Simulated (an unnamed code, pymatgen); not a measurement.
# Powder pattern of BaCrS3

```cif
data_sample
_cell_length_a 4.75224
_cell_length_b 4.75224
_cell_length_c 4.75224
_cell_angle_alpha 90.0000
_cell_angle_beta 90.0000
_cell_angle_gamma 90.0000
_space_group_name_H-M_alt 'Pm-3m'
_space_group_IT_number 221
loop_
_space_group_symop_operation_xyz
  'x,y,z'
  '-x,-y,-z'
  '-y,x,z'
  'y,-x,-z'
  '-x,-y,z'
  'x,y,-z'
  'y,-x,z'
  '-y,x,-z'
  'x,-y,-z'
  '-x,y,z'
  '-y,-x,-z'
  'y,x,z'
  '-x,y,-z'
  'x,-y,z'
  'y,x,-z'
  '-y,-x,z'
  'z,x,y'
  '-z,-x,-y'
  'z,-y,x'
  '-z,y,-x'
  'z,-x,-y'
  '-z,x,y'
  'z,y,-x'
  '-z,-y,x'
  '-z,x,-y'
  'z,-x,y'
  '-z,-y,-x'
  'z,y,x'
  '-z,-x,y'
  'z,x,-y'
  '-z,y,x'
  'z,-y,-x'
  'y,z,x'
  '-y,-z,-x'
  'x,z,-y'
  '-x,-z,y'
  '-y,z,-x'
  'y,-z,x'
  '-x,z,y'
  'x,-z,-y'
  '-y,-z,x'
  'y,z,-x'
  '-x,-z,-y'
  'x,z,y'
  'y,-z,-x'
  '-y,z,x'
  'x,-z,y'
  '-x,z,-y'
loop_
_atom_site_label
_atom_site_type_symbol
_atom_site_fract_x
_atom_site_fract_y
_atom_site_fract_z
_atom_site_occupancy
  Ba1 Ba 0.000000 0.000000 0.000000 1
  Cr1 Cr 0.500000 0.500000 0.500000 1
  S1 S 0.500000 0.500000 0.000000 1
```

A made-up structure: cell and coordinates come from a PBE relaxation of a made-up starting structure.

Give the powder pattern for Cu Kα (mean) X-rays, λ = 1.54184 Å, 2θ from 5° to 140° (lines of intensity 0.5 or more; no thermal factor).

| 2θ (°) | d (Å) | I | hkl |
| --- | --- | --- | --- |
| 18.672 | 4.7522 | 7.8 | 100 |
| 26.526 | 3.3603 | 100.0 | 110 |
| 32.637 | 2.7437 | 52.9 | 111 |
| 37.864 | 2.3761 | 67.1 | 200 |
| 42.537 | 2.1253 | 5.2 | 210 |
| 46.827 | 1.9401 | 42.1 | 211 |
| 54.624 | 1.6802 | 43.3 | 220 |
| 58.244 | 1.5841 | 3.0 | 221, 300 |
| 61.727 | 1.5028 | 18.1 | 310 |
| 65.099 | 1.4329 | 20.5 | 311 |
| 68.382 | 1.3719 | 14.4 | 222 |
| 71.592 | 1.3180 | 1.5 | 320 |
| 74.743 | 1.2701 | 20.5 | 321 |
| 80.916 | 1.1881 | 6.8 | 400 |
| 83.958 | 1.1526 | 2.0 | 410, 322 |
| 86.984 | 1.1201 | 10.4 | 411, 330 |
| 90.001 | 1.0902 | 9.5 | 331 |
| 93.018 | 1.0626 | 20.8 | 420 |
| 96.043 | 1.0370 | 1.7 | 421 |
| 99.086 | 1.0132 | 5.6 | 332 |
| 105.258 | 0.9700 | 18.5 | 422 |
| 108.409 | 0.9504 | 1.0 | 430, 500 |
| 111.619 | 0.9320 | 15.9 | 431, 510 |
| 114.902 | 0.9146 | 11.4 | 511, 333 |
| 121.758 | 0.8825 | 2.6 | 432, 520 |
| 125.378 | 0.8676 | 11.8 | 521 |
| 133.175 | 0.8401 | 11.8 | 440 |
| 137.465 | 0.8273 | 2.3 | 441, 522 |

The strongest lines are 110 at 26.53°, 200 at 37.86° and 111 at 32.64°. These are simulated lines (pymatgen; kinematic powder X-ray diffraction, neutral independent atoms without anomalous dispersion, Lorentz-polarisation factor of an unpolarised beam without monochromator).

Intensity goes as |F|² × multiplicity × Lorentz-polarisation factor, with F = Σ f exp(−B s²) × Σ exp 2πi(hx + ky + lz) over the elements, s = sin θ/λ (f in electrons):

| hkl | s (Å⁻¹) | Ba: f·T × phase sum | Cr: f·T × phase sum | S: f·T × phase sum | abs F | m | LP | I |
| --- | --- | --- | --- | --- | --- | --- | --- | --- |
| 110 | 0.149 | 47.97 × (1.00) | 20.08 × (1.00) | 12.62 × (-1.00) | 55.4 | 12 | 35.1 | 100.0 |
| 211 | 0.258 | 40.89 × (1.00) | 16.27 × (1.00) | 9.78 × (-1.00) | 47.4 | 24 | 10.1 | 42.1 |
| 200 | 0.210 | 43.83 × (1.00) | 17.90 × (1.00) | 10.84 × (3.00) | 94.3 | 6 | 16.3 | 67.1 |

For 110, |F| is 52 % of what all atoms in phase would give; for 211 it is 55 %.

Predict the lines for neutrons of λ = 1.1545 Å, 2° to 80° (lines of intensity 1 or more), with no thermal factor.

```
2θ (°)   d (Å)      I       hkl
13.954  4.7522    2.5       100
19.783  3.3603   44.0       110
24.290  2.7437   57.1       111
28.120  2.3761   96.8       200
31.521  2.1253    2.1       210
34.619  1.9401   30.3       211
40.189  1.6802  100.0       220
42.742  1.5841    1.5  221, 300
45.178  1.5028   18.8       310
47.515  1.4329   49.9       311
49.768  1.3719   46.0       222
54.065  1.2701   27.8       321
58.140  1.1881   26.9       400
60.110  1.1526    1.4  322, 410
62.042  1.1201   16.9  411, 330
63.939  1.0902   31.2       331
65.807  1.0626   89.5       420
67.648  1.0370    1.1       421
69.464  1.0132    9.6       332
73.036  0.9700   77.9       422
76.541  0.9320   25.5  431, 510
78.273  0.9146   32.0  511, 333
```

The strongest lines are 220 at 40.19°, 200 at 28.12° and 420 at 65.81°. These are simulated lines (pymatgen; kinematic powder neutron diffraction, constant wavelength, bound coherent scattering lengths of natural elements, Lorentz factor 1/(sin² θ cos θ), nuclear scattering alone).

Intensity goes as |F|² × multiplicity × Lorentz factor, with F = Σ b exp(−B s²) × Σ exp 2πi(hx + ky + lz) over the elements, s = sin θ/λ (b in fm):

| hkl | s (Å⁻¹) | Ba: b·T × phase sum | Cr: b·T × phase sum | S: b·T × phase sum | abs F | m | L | I |
| --- | --- | --- | --- | --- | --- | --- | --- | --- |
| 220 | 0.298 | 5.07 × (1.00) | 3.63 × (1.00) | 2.85 × (3.00) | 17.2 | 12 | 9.0 | 100.0 |
| 111 | 0.182 | 5.07 × (1.00) | 3.63 × (-1.00) | 2.85 × (3.00) | 10.0 | 8 | 23.1 | 57.1 |
| 321 | 0.394 | 5.07 × (1.00) | 3.63 × (1.00) | 2.85 × (-1.00) | 5.9 | 48 | 5.4 | 27.8 |

For 220, |F| is 100 % of what all atoms in phase would give; for 321 it is 34 %.

Scattering powers: Ba Z = 56, b = 5.07 fm, Cr Z = 24, b = 3.635 fm and S Z = 16, b = 2.847 fm.

Measured cost of the runs behind these results (BaCrS3), all on 4 threads of Arm Neoverse V1, shared host:

| program | run | level | atoms | k-mesh | cutoff | wall time |
| --- | --- | --- | --- | --- | --- | --- |
| pymatgen | X-ray powder pattern | – | – | – | – | 1.2 s |
| pymatgen | neutron powder pattern | – | – | – | – | 1.2 s |
| unnamed code | cell relaxation | PBE, spin-polarised | 5 | 6×6×6 | 420 eV | 9.2 s |

[Logs are printed without paths, hosts, clocks, repeated set-up lines and the standing remarks that a program may print on its own settings, such as how far it seeks lower states.]

[A formula made up here can match a known compound.]
